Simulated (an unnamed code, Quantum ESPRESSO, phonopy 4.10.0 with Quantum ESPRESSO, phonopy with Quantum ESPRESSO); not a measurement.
# Cs3SI (Pm-3m): what a setting does to phonons from forces, part 2 of 2

Aim: how the phonons of Cs3SI (Pm-3m) from displaced cells move with one setting.

Quantum ESPRESSO 7.5; DFT LDA, scalar-relativistic, plane waves, JTH PAW pseudopotentials (first level; the others are named where they enter).

So far, highest optical zone-centre mode (no LO-TO term) (cm⁻¹): step 5 (from forces to phonons, cutoff 52 Ry) 164; step 7 (cutoff 16 Ry) 170.

The structure was built from a prototype and need not be the compound's stable phase.

**8. Side by side: Quantum ESPRESSO LDA JTH PAW 52 (own cell) and Quantum ESPRESSO LDA JTH PAW 16**

Both runs label their modes, so like is set beside like.

Worked out from the results:

```yaml
root_mean_square_difference: 4.03 cm⁻¹
largest_difference: 6 cm⁻¹
```

Optical modes, paired by symmetry label. Frequencies side by side, by row:

```tsv
q (reciprocal lattice)	mode	Quantum ESPRESSO LDA JTH PAW 52 (own cell) (cm⁻¹)	Quantum ESPRESSO LDA JTH PAW 16 (cm⁻¹)
0 0 0	1	-36.34	-32.03
0 0 0	2	-36.34	-32.03
0 0 0	3	-36.34	-32.03
0 0 0	4	-28.93	-25.92
0 0 0	5	-28.93	-25.92
0 0 0	6	-28.93	-25.92
0 0 0	10	29.88	28.71
0 0 0	11	29.88	28.71
0 0 0	12	29.88	28.71
0 0 0	13	164.5	170.5
0 0 0	14	164.5	170.5
0 0 0	15	164.5	170.5
```

The largest difference on the solved modes is 6.0 cm⁻¹, 3.6 % of the first level's highest frequency, on a mode that goes from 164 to 170 cm⁻¹.

**9. Forces on displaced atoms, cutoff 24 Ry**

Contents of forces.py:

```python
import os
import numpy as np
from ase.io import read, write
from ase.calculators.espresso import Espresso, EspressoProfile
from glob import glob

def calculator(label):
    return Espresso(profile=EspressoProfile(command='mpirun -n 4 pw.x -nk 4', pseudo_dir=os.path.abspath('pseudo')), directory=label,
                    pseudopotentials={'I': 'I.upf', 'S': 'S.upf', 'Cs': 'Cs.upf'}, kpts=(4, 4, 4),
                    input_data=dict(ecutwfc=24.0, ecutrho=120.0, occupations='smearing', smearing='gaussian', degauss=0.002, conv_thr=1e-10,
                                    mixing_beta=0.7, electron_maxstep=200, tprnfor=True, tstress=False, disk_io='none'))

forces = []
for name in sorted(glob('POSCAR-*')):
    atoms = read(name, format='vasp')
    atoms.calc = calculator(name.replace('POSCAR', 'disp'))
    forces.append(atoms.get_forces())
    print(name, 'energy', round(atoms.get_potential_energy(), 6), 'eV  largest force', round(float(abs(forces[-1]).max()), 5), 'eV/A', flush=True)
np.save('forces.npy', np.array(forces))
```

Contents of POSCAR:

```
I  S  Cs
 1.0000000000000000
     6.4311056000000031    0.0000000000000000    0.0000000000000000
     0.0000000000000000    6.4311056000000031    0.0000000000000000
     0.0000000000000000    0.0000000000000000    6.4311056000000031
 I   S   Cs 
   1   1   3
Direct
  0.0000000000000000  0.0000000000000000  0.0000000000000000
  0.5000000000000000  0.5000000000000000  0.5000000000000000
  0.5000000000000000  0.5000000000000000  0.0000000000000000
  0.5000000000000000  0.0000000000000000  0.5000000000000000
  0.0000000000000000  0.5000000000000000  0.5000000000000000
```

Contents of displace.py:

```python
import phonopy
from phonopy.interface.calculator import read_crystal_structure, write_supercells_with_displacements

cell, info = read_crystal_structure('POSCAR', interface_mode='vasp')
ph = phonopy.Phonopy(cell, supercell_matrix=[1, 1, 1], primitive_matrix='P')
ph.generate_displacements(distance=0.02)
write_supercells_with_displacements('vasp', ph.supercell, ph.supercells_with_displacements)
ph.save('phonopy_disp.yaml')
print(len(ph.supercells_with_displacements), 'displaced supercells of', len(ph.supercell), 'atoms')
```

Started as:

```bash
$ python displace.py
$ python forces.py
```

The log of the run:

```text
POSCAR-001 energy -22336.97927 eV  largest force 0.00465 eV/A
POSCAR-002 energy -22336.97877 eV  largest force 0.05789 eV/A
POSCAR-003 energy -22336.978896 eV  largest force 0.05404 eV/A
```

The largest force components lie between 0.0046 and 0.058 eV/Å; forces this small want a tight SCF.

**10. From forces to phonons, cutoff 24 Ry**

Contents of phonons.py:

```python
import numpy as np
import phonopy

ph = phonopy.load('phonopy_disp.yaml', produce_fc=False, is_nac=False)
f = np.load('forces.npy')
ph.forces = f - f.mean(axis=1, keepdims=True)
ph.produce_force_constants()
ph.symmetrize_force_constants()
ph.run_qpoints([[0, 0, 0]])
print('THz', np.round(ph.qpoints.frequencies[0], 3))
ph.set_irreps([0, 0, 0], degeneracy_tolerance=0.05)
ph.show_irreps()
```

Started as:

```bash
$ python phonons.py
```

The log of the run:

```text
THz [-1.126 -1.126 -1.126 -0.858 -0.858 -0.858 -0.     0.     0.     0.887
  0.887  0.887  4.99   4.99   4.99 ]

-------------------------------
  Irreducible representations
-------------------------------
q-point: [0. 0. 0.]
Point group: m-3m
Point group at q-point: m-3m

Original rotation matrices:

     1         2         3         4         5         6
 --------  --------  --------  --------  --------  --------
  1  0  0  -1  0  0   0 -1  0   0  1  0  -1  0  0   1  0  0
  0  1  0   0 -1  0   1  0  0  -1  0  0   0 -1  0   0  1  0
  0  0  1   0  0 -1   0  0  1   0  0 -1   0  0  1   0  0 -1

     7         8         9        10        11        12
 --------  --------  --------  --------  --------  --------
[...]
13        14        15        16        17        18
 --------  --------  --------  --------  --------  --------
[...]
37        38        39        40        41        42
[...]
43        44        45        46        47        48
[...]
Transformation matrix:

 1.000  0.000  0.000
 0.000  1.000  0.000
[...]
C2        sgd       C3        S6        C4        S4
[...]
C3        S6        C2        sgd       C3        S6
[...]
C4        S4        C3        S6        C4        S4
[...]
C3        S6        C2        sgd       C3        S6
 --------  --------  --------  --------  --------  --------
[...]
C2        sgd       C3        S6        C4        S4
 --------  --------  --------  --------  --------  --------
[...]
0  0 -1   0  0  1   0  0 -1   0  0  1   0  0 -1   0  0  1
  0 -1  0   0  1  0  -1  0  0   1  0  0   0  1  0   0 -1  0

Character table:

  1 (  -1.126): T1u
    ( 3,   0.0) ( 3, 180.0) ( 1,   0.0) ( 1, 180.0) ( 1, 180.0) ( 1,   0.0)
    ( 1,   0.0) ( 1, 180.0) ( 1, 180.0) ( 1,   0.0) ( 1, 180.0) ( 1,   0.0)
    ( 1, 180.0) ( 1,   0.0) ( 1, 180.0) ( 1,   0.0) ( 0,   0.0) ( 0,   0.0)
[...]
4 (  -0.858): T2u
[...]
7 (  -0.000): T1u
[...]
10 (   0.887): T1u
[...]
13 (   4.990): T1u
[...]
( 0,   0.0) ( 0,   0.0) ( 1, 180.0) ( 1,   0.0) ( 0,   0.0) ( 0,   0.0)
    ( 1, 180.0) ( 1,   0.0) ( 0,   0.0) ( 0,   0.0) ( 1,   0.0) ( 1, 180.0)
```

The highest optical mode goes from 164.5 cm⁻¹ in the first run to 166.4 cm⁻¹ in the same cell.

**11. The two compared: Quantum ESPRESSO LDA JTH PAW 52 (own cell) and Quantum ESPRESSO LDA JTH PAW 24**

Modes are paired by rank here, not by symmetry.

Worked out from the results:

```yaml
root_mean_square_difference: 1.19 cm⁻¹
largest_difference: 1.97 cm⁻¹
```

Mode numbers are those of the first run; the acoustic modes at Γ are left out. Frequencies side by side, by row:

```tsv
q (reciprocal lattice)	mode	Quantum ESPRESSO LDA JTH PAW 52 (own cell) (cm⁻¹)	Quantum ESPRESSO LDA JTH PAW 24 (cm⁻¹)
0 0 0	1	-36.34	-37.58
0 0 0	2	-36.34	-37.58
0 0 0	3	-36.34	-37.58
0 0 0	4	-28.93	-28.61
0 0 0	5	-28.93	-28.61
0 0 0	6	-28.93	-28.61
0 0 0	10	29.88	29.57
0 0 0	11	29.88	29.57
0 0 0	12	29.88	29.57
0 0 0	13	164.5	166.4
0 0 0	14	164.5	166.4
0 0 0	15	164.5	166.4
```

The largest difference on the solved modes is 1.97 cm⁻¹, 1.2 % of the first level's highest frequency.

**12. Forces on displaced atoms, cutoff 32 Ry**

Edit forces.py of step 9 so:

```diff
@@ -9,3 +9,3 @@
                     pseudopotentials={'I': 'I.upf', 'S': 'S.upf', 'Cs': 'Cs.upf'}, kpts=(4, 4, 4),
-                    input_data=dict(ecutwfc=24.0, ecutrho=120.0, occupations='smearing', smearing='gaussian', degauss=0.002, conv_thr=1e-10,
+                    input_data=dict(ecutwfc=32.0, ecutrho=160.0, occupations='smearing', smearing='gaussian', degauss=0.002, conv_thr=1e-10,
                                     mixing_beta=0.7, electron_maxstep=200, tprnfor=True, tstress=False, disk_io='none'))
```

POSCAR is that of step 9.

displace.py is that of step 9.

Started as:

```bash
$ python displace.py
$ python forces.py
```

The log of the run:

```text
POSCAR-001 energy -22338.350385 eV  largest force 0.00466 eV/A
POSCAR-002 energy -22338.349895 eV  largest force 0.05642 eV/A
POSCAR-003 energy -22338.350019 eV  largest force 0.05246 eV/A
```

The largest force components lie between 0.0047 and 0.056 eV/Å; forces this small want a tight SCF.

**13. From forces to phonons, cutoff 32 Ry**

phonons.py is that of step 10.

Started as:

```bash
$ python phonons.py
```

The log of the run:

```text
THz [-1.087 -1.087 -1.087 -0.867 -0.867 -0.867 -0.    -0.     0.     0.901
  0.901  0.901  4.929  4.929  4.929]

-------------------------------
  Irreducible representations
-------------------------------
q-point: [0. 0. 0.]
Point group: m-3m
Point group at q-point: m-3m

Original rotation matrices:

     1         2         3         4         5         6
 --------  --------  --------  --------  --------  --------
  1  0  0  -1  0  0   0 -1  0   0  1  0  -1  0  0   1  0  0
  0  1  0   0 -1  0   1  0  0  -1  0  0   0 -1  0   0  1  0
  0  0  1   0  0 -1   0  0  1   0  0 -1   0  0  1   0  0 -1

     7         8         9        10        11        12
 --------  --------  --------  --------  --------  --------
[...]
13        14        15        16        17        18
 --------  --------  --------  --------  --------  --------
[...]
37        38        39        40        41        42
[...]
43        44        45        46        47        48
[...]
Transformation matrix:

 1.000  0.000  0.000
 0.000  1.000  0.000
[...]
C2        sgd       C3        S6        C4        S4
[...]
C3        S6        C2        sgd       C3        S6
[...]
C4        S4        C3        S6        C4        S4
[...]
C3        S6        C2        sgd       C3        S6
 --------  --------  --------  --------  --------  --------
[...]
C2        sgd       C3        S6        C4        S4
 --------  --------  --------  --------  --------  --------
[...]
0  0 -1   0  0  1   0  0 -1   0  0  1   0  0 -1   0  0  1
  0 -1  0   0  1  0  -1  0  0   1  0  0   0  1  0   0 -1  0

Character table:

  1 (  -1.087): T1u
    ( 3,   0.0) ( 3, 180.0) ( 1,   0.0) ( 1, 180.0) ( 1, 180.0) ( 1,   0.0)
    ( 1,   0.0) ( 1, 180.0) ( 1, 180.0) ( 1,   0.0) ( 1, 180.0) ( 1,   0.0)
    ( 1, 180.0) ( 1,   0.0) ( 1, 180.0) ( 1,   0.0) ( 0,   0.0) ( 0,   0.0)
[...]
4 (  -0.867): T2u
[...]
7 (  -0.000): T1u
[...]
10 (   0.901): T1u
[...]
13 (   4.929): T1u
[...]
( 0,   0.0) ( 0,   0.0) ( 1, 180.0) ( 1,   0.0) ( 0,   0.0) ( 0,   0.0)
    ( 1, 180.0) ( 1,   0.0) ( 0,   0.0) ( 0,   0.0) ( 1,   0.0) ( 1, 180.0)
```

The highest optical mode goes from 164.5 cm⁻¹ in the first run to 164.4 cm⁻¹ in the same cell.

**14. Side by side: Quantum ESPRESSO LDA JTH PAW 52 (own cell) and Quantum ESPRESSO LDA JTH PAW 32**

Modes are paired by rank here, not by symmetry.

Worked out from the results:

| Item | Value |
| --- | --- |
| root-mean-square difference | 0.1 cm⁻¹ |
| largest difference | 0.18 cm⁻¹ |

Mode numbers are those of the first run; the acoustic modes at Γ are left out. Frequencies side by side, by row:

```tsv
q (reciprocal lattice)	mode	Quantum ESPRESSO LDA JTH PAW 52 (own cell) (cm⁻¹)	Quantum ESPRESSO LDA JTH PAW 32 (cm⁻¹)
0 0 0	1	-36.34	-36.26
0 0 0	2	-36.34	-36.26
0 0 0	3	-36.34	-36.26
0 0 0	4	-28.93	-28.91
0 0 0	5	-28.93	-28.91
0 0 0	6	-28.93	-28.91
0 0 0	10	29.88	30.06
0 0 0	11	29.88	30.06
0 0 0	12	29.88	30.06
0 0 0	13	164.5	164.4
0 0 0	14	164.5	164.4
0 0 0	15	164.5	164.4
```

The largest difference on the solved modes is 0.18 cm⁻¹, 0.11 % of the first level's highest frequency.

**15. Forces on displaced atoms, cutoff 40 Ry**

Edit forces.py of step 12 so:

```diff
@@ -9,3 +9,3 @@
                     pseudopotentials={'I': 'I.upf', 'S': 'S.upf', 'Cs': 'Cs.upf'}, kpts=(4, 4, 4),
-                    input_data=dict(ecutwfc=32.0, ecutrho=160.0, occupations='smearing', smearing='gaussian', degauss=0.002, conv_thr=1e-10,
+                    input_data=dict(ecutwfc=40.0, ecutrho=200.0, occupations='smearing', smearing='gaussian', degauss=0.002, conv_thr=1e-10,
                                     mixing_beta=0.7, electron_maxstep=200, tprnfor=True, tstress=False, disk_io='none'))
```

POSCAR is that of step 12.

displace.py is that of step 12.

Started as:

```bash
$ python displace.py
$ python forces.py
```

The log of the run:

```text
POSCAR-001 energy -22338.384112 eV  largest force 0.00466 eV/A
POSCAR-002 energy -22338.38362 eV  largest force 0.05672 eV/A
POSCAR-003 energy -22338.383747 eV  largest force 0.05258 eV/A
```

The largest force components lie between 0.0047 and 0.057 eV/Å; forces this small want a tight SCF.

**16. From forces to phonons, cutoff 40 Ry**

phonons.py is that of step 13.

Started as:

```bash
$ python phonons.py
```

The log of the run:

```text
THz [-1.095 -1.095 -1.095 -0.885 -0.885 -0.885 -0.    -0.     0.     0.892
  0.892  0.892  4.941  4.941  4.941]

-------------------------------
  Irreducible representations
-------------------------------
q-point: [0. 0. 0.]
Point group: m-3m
Point group at q-point: m-3m

Original rotation matrices:

     1         2         3         4         5         6
 --------  --------  --------  --------  --------  --------
  1  0  0  -1  0  0   0 -1  0   0  1  0  -1  0  0   1  0  0
  0  1  0   0 -1  0   1  0  0  -1  0  0   0 -1  0   0  1  0
  0  0  1   0  0 -1   0  0  1   0  0 -1   0  0  1   0  0 -1

     7         8         9        10        11        12
 --------  --------  --------  --------  --------  --------
[...]
13        14        15        16        17        18
 --------  --------  --------  --------  --------  --------
[...]
37        38        39        40        41        42
[...]
43        44        45        46        47        48
[...]
Transformation matrix:

 1.000  0.000  0.000
 0.000  1.000  0.000
[...]
C2        sgd       C3        S6        C4        S4
[...]
C3        S6        C2        sgd       C3        S6
[...]
C4        S4        C3        S6        C4        S4
[...]
C3        S6        C2        sgd       C3        S6
 --------  --------  --------  --------  --------  --------
[...]
C2        sgd       C3        S6        C4        S4
 --------  --------  --------  --------  --------  --------
[...]
0  0 -1   0  0  1   0  0 -1   0  0  1   0  0 -1   0  0  1
  0 -1  0   0  1  0  -1  0  0   1  0  0   0  1  0   0 -1  0

Character table:

  1 (  -1.095): T1u
    ( 3,   0.0) ( 3, 180.0) ( 1,   0.0) ( 1, 180.0) ( 1, 180.0) ( 1,   0.0)
    ( 1,   0.0) ( 1, 180.0) ( 1, 180.0) ( 1,   0.0) ( 1, 180.0) ( 1,   0.0)
    ( 1, 180.0) ( 1,   0.0) ( 1, 180.0) ( 1,   0.0) ( 0,   0.0) ( 0,   0.0)
[...]
4 (  -0.885): T2u
[...]
7 (  -0.000): T1u
[...]
10 (   0.892): T1u
[...]
13 (   4.941): T1u
[...]
( 0,   0.0) ( 0,   0.0) ( 1, 180.0) ( 1,   0.0) ( 0,   0.0) ( 0,   0.0)
    ( 1, 180.0) ( 1,   0.0) ( 0,   0.0) ( 0,   0.0) ( 1,   0.0) ( 1, 180.0)
```

The highest optical mode goes from 164.5 cm⁻¹ in the first run to 164.8 cm⁻¹ in the same cell.

**17. The two compared: Quantum ESPRESSO LDA JTH PAW 52 (own cell) and Quantum ESPRESSO LDA JTH PAW 40**

Modes are paired by rank here, not by symmetry.

Worked out from the results:

* root-mean-square difference: 0.35 cm⁻¹
* largest difference: 0.58 cm⁻¹

Mode numbers are those of the first run; the acoustic modes at Γ are left out. Frequencies side by side, by row:

```tsv
q (reciprocal lattice)	mode	Quantum ESPRESSO LDA JTH PAW 52 (own cell) (cm⁻¹)	Quantum ESPRESSO LDA JTH PAW 40 (cm⁻¹)
0 0 0	1	-36.34	-36.51
0 0 0	2	-36.34	-36.51
0 0 0	3	-36.34	-36.51
0 0 0	4	-28.93	-29.51
0 0 0	5	-28.93	-29.51
0 0 0	6	-28.93	-29.51
0 0 0	10	29.88	29.77
0 0 0	11	29.88	29.77
0 0 0	12	29.88	29.77
0 0 0	13	164.5	164.8
0 0 0	14	164.5	164.8
0 0 0	15	164.5	164.8
```

The largest difference on the solved modes is 0.58 cm⁻¹, 0.35 % of the first level's highest frequency.

**18. All levels side by side**

Results are set side by side.

Optical modes at the zone centre, no LO-TO term. Levels:

```tsv
level	volume (Å³/atom)	highest (cm⁻¹)	median (cm⁻¹)	lowest optical (cm⁻¹)	imaginary modes
Quantum ESPRESSO LDA JTH PAW 52 (own cell)	53.2	164.5	0.5	-36.3	6
Quantum ESPRESSO LDA JTH PAW 16	53.2	170.5	1.4	-32	6
Quantum ESPRESSO LDA JTH PAW 24	53.2	166.4	0.5	-37.6	6
Quantum ESPRESSO LDA JTH PAW 32	53.2	164.4	0.6	-36.3	6
Quantum ESPRESSO LDA JTH PAW 40	53.2	164.8	0.1	-36.5	6
```

The highest mode spans 164.4 to 170.5 cm⁻¹ over the rows.

**19. What came out**

```json
{"space group after relaxation": "Pm-3m", "highest and lowest optical mode, Quantum ESPRESSO LDA JTH PAW 52 (own cell)": "164 and -36 cm⁻¹", "highest and lowest optical mode, Quantum ESPRESSO LDA JTH PAW 16": "170 and -32 cm⁻¹", "highest and lowest optical mode, Quantum ESPRESSO LDA JTH PAW 24": "166 and -38 cm⁻¹", "highest and lowest optical mode, Quantum ESPRESSO LDA JTH PAW 32": "164 and -36 cm⁻¹", "highest and lowest optical mode, Quantum ESPRESSO LDA JTH PAW 40": "165 and -36 cm⁻¹", "highest optical zone-centre mode (no LO-TO term) (first level)": "164.5 cm⁻¹"}
```

In words: Of the settings tried, Quantum ESPRESSO LDA JTH PAW 24, Quantum ESPRESSO LDA JTH PAW 32 and Quantum ESPRESSO LDA JTH PAW 40 hold all modes within 2 cm⁻¹ of the first run, whose highest mode lies at 164 cm⁻¹. With Quantum ESPRESSO LDA the optical modes of Cs3SI at the zone centre run from 36i to 164 cm⁻¹, so the structure is a saddle point at this level. Without the LO-TO term the highest polar mode is the transverse one. Every level has imaginary modes at the zone centre, so this structure is a saddle point. Against the first run, Quantum ESPRESSO LDA JTH PAW 32 comes nearest (0.2 cm⁻¹ at most) and Quantum ESPRESSO LDA JTH PAW 16 is farthest (6.0 cm⁻¹). The first run is the reference of this series, not a converged limit; all members share its relaxed cell. These are harmonic frequencies at zero temperature: anharmonic shifts and linewidths and thermal expansion are left out. Spin-orbit coupling is left out, which can matter for the heavy elements here. The unnamed code's run uses PAW files made for PBE under another functional. The structure is a hypothetical one, built on a prototype.

[Host names and launcher messages were left out of these logs when they were recorded.]

[Logs are printed without paths, hosts, clocks, repeated set-up lines and the standing remarks that a program may print on its own settings, such as how far it seeks lower states.]

[Hosts, paths, dates, database ids (printed as entryN), source tags and the programs' standing remarks are cut or masked in the printed files.]
